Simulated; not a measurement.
# Dielectric response of CaF2 (110) films, part 7 of 7

How well do thin fluorite CaF2 (110) films screen a perpendicular field?

Plane-wave DFT, PBEsol, built-in PAW.

So far. Step 40 (Single point, 36 atoms, units 12, field -0.05 V/Å): The dipole is -0.0771 e·Å, and the gap on the mesh 5.350 eV. Step 41 (Response with the atoms held, 36 atoms, units 12): The induced dipole is that of a conductor 13.24 Å thick.

### 44. Varying the input

This step: plane-wave DFT, PBEsol, built-in PAW.

System of this step: CaF2 (110), 4 units. The cell holds 12 atoms: 4 Ca and 8 F. Cell: a = 3.861 Å, b = 5.460 Å, c = 23.791 Å, α = 90.0°, β = 90.0°, γ = 90.0°. It derives from CaF2 (fluorite CaF2). Vacuum lies along c.

An input spoilt on purpose, to show how the run answers: it repeats the earlier run at 0.05 V/Å, 4 units with scf.occupations from method: fixed to method: methfessel_paxton, width: 1.0, and scf.max_iter set to 80.

Contents of input.yaml:

```yaml
crystal:
  lattice:
    - [3.86080303, 0.0, 0.0]
    - [0.0, 5.46, 0.0]
    - [0.0, 0.0, 23.7912045379]
  atoms:
    - { symbol: Ca, position: [0.5, 0.5, 0.3880520953] }
    - { symbol: F, position: [0.0, 0.735608903, 0.3796102205] }
    - { symbol: F, position: [0.0, 0.264391097, 0.3796102205] }
    - { symbol: Ca, position: [0.0, 0.0, 0.454728959] }
    - { symbol: F, position: [0.5, 0.2474201059, 0.4614363869] }
    - { symbol: F, position: [0.5, 0.7525798941, 0.4614363869] }
    - { symbol: Ca, position: [0.5, 0.5, 0.5452710462] }
    - { symbol: F, position: [0.0, 0.7474201173, 0.5385636067] }
    - { symbol: F, position: [0.0, 0.2525798827, 0.5385636067] }
    - { symbol: Ca, position: [0.0, 0.0, 0.6119479079] }
    - { symbol: F, position: [0.5, 0.2356089036, 0.6203897816] }
    - { symbol: F, position: [0.5, 0.7643910964, 0.6203897816] }
kpoints:
  mp_grid: { grid: [8, 6, 1] }
hamiltonian:
  xc: pbesol
scf:
  occupations: { method: methfessel_paxton, width: 1.0 }
  convergence: { dr2_threshold: 1.0e-10 }
  max_iter: 80
efield:
  axis: 3
  dipole_correction: true
  ramp_position: 0.97
  ramp_width: 0.06
  amplitude: 0.05
output:
  write_potential: true
  write_density: true
  volumetric_format: npy
```

The run is started by

```
$ dft run input.yaml --threads 16 --pin off --max-ram 32768MiB --backend cpu --events-out ev --progress --plain --runs-dir out
```

Numbers of over 12 decimals in the logs are rounded to 6 here.

What it wrote:

```text
band count auto-derived: 74 (N_el = 96.0; filled up to band 48; 60 by the electrons, moments and atoms)
[...]
Crystal: 12 atoms, lattice volume = 501.518 Å³
Basis set: ecut = 420 eV, 9829 PW (Γ)
Bands: 74, of which v1, the nominal top of the filled ones, is band 48 counted from 1 (47 counted from 0)
Symmetry: 4 space group operations
k-points: 20 of 48
[...]
SCF iter   1: F=—  HF=-13607.718052 eV  |F-HF|=—  |Δ(HF+E_count)|=         —  Δρ=5.86e-2  dr2=1.88e1  ethr=3.10e-3  p=0.049 e·Å  D=1.75e-2 V/Å  ΔV_dip=-0.42 eV  dr2_dipole=3.81e-4  V_vac-E_F(+/−)=9.31/8.64 eV  ⟨swp⟩=13.0  Hψ=9383  notcnv=0
[...]
SCF iter  13: F=-13601.877319 eV  HF=-13601.877319 eV  |F-HF|=5.82e-11  |Δ(HF+E_count)|=  2.73e-11  S|Δr|=    0.00e0  Δρ=4.41e-8  dr2=4.91e-12  ethr=1.00e-12  p=0.026 e·Å  D=9.53e-3 V/Å  ΔV_dip=-0.23 eV  dr2_dipole=3.00e-16  V_vac-E_F(+/−)=4.19/3.33 eV  ⟨swp⟩=2.0  Hψ=2455  notcnv=0
SCF 1 converged in 13 iterations: F = -13601.877319 eV  dr2 = 4.91e-12
[...]
SCF converged after 13 iterations
[...]
Free energy (F): -13601.877319 eV
[...]
Internal energy: -13601.877784 eV  (E = F + TS)
E sigma→0 (E₀):  -13601.877435 eV
Entropy (-TS):   0.000465 eV (0.039 meV/atom)
Fermi energy:    -0.360522 eV
Step filling:    the computed levels leave a gap of 5.7633 eV = 5.8 smearing widths at the electron count; against every level under it full and every level over it empty, smearing changes F+E_penalty+E_count by +0.023 meV and its σ→0 estimate by -0.093 meV
Dipole field:    D = 0.009525 V/Å  (p = 0.026400 e·Å, saw-weighted, corrected)
Work function:   not extracted (applied field tilts the vacuum); planar V_es + V_field profile in the machine report
[...]
--- Band table (eV; the first three rows and the last of 20) ---
  k-point 0: bands = [... 44 lower, -4.2101, -4.1053, -3.5112, -3.3900, 2.3733, 2.6840, 3.4034, 4.1383, ... 22 higher]
  k-point 1: bands = [... 44 lower, -4.2220, -4.1204, -3.6536, -3.5327, 2.5235, 2.8209, 3.5515, 4.2290, ... 22 higher]
  k-point 2: bands = [... 44 lower, -4.2236, -4.1340, -3.9910, -3.8724, 2.9217, 3.1966, 3.9777, 4.2512, ... 22 higher]
  k-point 19: bands = [... 44 lower, -4.1666, -4.1214, -4.1034, -4.0227, 4.4368, 4.4482, 4.5384, 4.7223, ... 22 higher]
```

The job ended after 8.9 s (16 threads of Arm Neoverse V1, shared host; peak memory 3 GiB).

```csv
quantity,this run,earlier run,difference
dipole along the normal (e·Å),0.02640,0.02655,-1.5e-4
```

It moves by -0.000152 e·Å.

The fault (a smearing of electronvolts) shows in the results, which are not taken further.

### 45. A changed input: basis.ecutrho_ratio = 4

Another changed input: it repeats the earlier run at 0.05 V/Å, 4 units with basis.ecutrho_ratio to 4.

Edit input.yaml of step 44 so:

```diff
@@ -23,5 +23,4 @@
 scf:
-  occupations: { method: methfessel_paxton, width: 1.0 }
+  occupations: { method: fixed }
   convergence: { dr2_threshold: 1.0e-10 }
-  max_iter: 80
 efield:
@@ -36 +35,3 @@
   volumetric_format: npy
+basis:
+  ecutrho_ratio: 4
```

What it wrote:

```text
[...]
Crystal: 12 atoms, lattice volume = 501.518 Å³
Basis set: ecut = 420 eV, 9829 PW (Γ)
Bands: 60, of which v1, the nominal top of the filled ones, is band 48 counted from 1 (47 counted from 0)
Symmetry: 4 space group operations
k-points: 20 of 48
[...]
SCF iter   1: F=—  HF=-13607.728189 eV  |F-HF|=—  |Δ(HF+E_count)|=         —  Δρ=5.85e-2  dr2=1.88e1  ethr=3.10e-3  p=0.049 e·Å  D=1.75e-2 V/Å  ΔV_dip=-0.42 eV  dr2_dipole=3.81e-4  V_vac-E_F(+/−)=13.71/13.04 eV  ⟨swp⟩=7.9  Hψ=4692  notcnv=0  defer=192
[...]
SCF iter  12: F=-13601.877342 eV  HF=-13601.877342 eV  |F-HF|=2.44e-10  |Δ(HF+E_count)|=  6.95e-10  Δρ=1.65e-7  dr2=5.63e-11  ethr=1.00e-12  p=0.027 e·Å  D=9.58e-3 V/Å  ΔV_dip=-0.23 eV  dr2_dipole=8.26e-15  V_vac-E_F(+/−)=7.22/6.36 eV  ⟨swp⟩=29.4  Hψ=7901  notcnv=0
SCF 1 converged in 12 iterations: F = -13601.877342 eV  dr2 = 5.63e-11
[...]
SCF converged after 12 iterations
[...]
Free energy (F): -13601.877342 eV
[...]
Internal energy: -13601.877342 eV  (E = F + TS)
E sigma→0 (E₀):  -13601.877342 eV
Fermi energy:    -3.390695 eV
Dipole field:    D = 0.009580 V/Å  (p = 0.026552 e·Å, saw-weighted, corrected)
Work function:   not extracted (applied field tilts the vacuum); planar V_es + V_field profile in the machine report
[...]
--- Band table (eV; the first three rows and the last of 20) ---
  k-point 0: bands = [... 44 lower, -4.2101, -4.1059, -3.5112, -3.3907, 2.3717, 2.6829, 3.3989, 4.1372, ... 8 higher]
  k-point 1: bands = [... 44 lower, -4.2220, -4.1209, -3.6536, -3.5333, 2.5219, 2.8200, 3.5471, 4.2286, ... 8 higher]
  k-point 2: bands = [... 44 lower, -4.2237, -4.1345, -3.9910, -3.8731, 2.9200, 3.1958, 3.9731, 4.2507, ... 8 higher]
  k-point 19: bands = [... 44 lower, -4.1668, -4.1215, -4.1039, -4.0233, 4.4366, 4.4480, 4.5382, 4.7217, ... 8 higher]
```

The job ended after 7.3 s (16 threads; peak memory 2.5 GiB).

Numbers from this step:

```yaml
gap_on_the_k_mesh: 5.762 eV
dipole_along_the_normal: 0.02655 e·Å
```

| quantity | this run | earlier run | difference |
| --- | --- | --- | --- |
| dipole along the normal (e·Å) | 0.02655 | 0.02655 | 0 |
| gap on the k-mesh (eV) | 5.762 | 5.762 | 0 |

Nothing in the table moves by 0.01 in its unit (for the dipole 0.5 % and 5e-5 e·Å).

### 46. Outcome

```
electronic ε from the thickness series : 2.32
static ε from the thickness series     : 8.74
local electronic ε, middle of 12 units : 2.32
```

In words: The films give an electronic ε of 2.32 and a static ε of 8.74. The slope of the series and the field inside the thickest film give 2.32 and 2.32, in agreement. Ions raise ε from 2.32 to 8.74. The in-plane lattice constants are held at typed bulk values. Semilocal functionals tend to overestimate the electronic ε a little.

[Logs are printed without paths, hosts, clocks, repeated set-up lines and the standing remarks that a program may print on its own settings, such as how far it seeks lower states.]

[Hosts, paths, dates, database ids (printed as entryN), source tags and the programs' standing remarks are cut or masked in the printed files.]

[Maps of the electrostatic potential energy from the program leave out the sawtooth potential of an applied field or a dipole correction, so their vacuum need not be flat; planar profiles and work functions include it.]
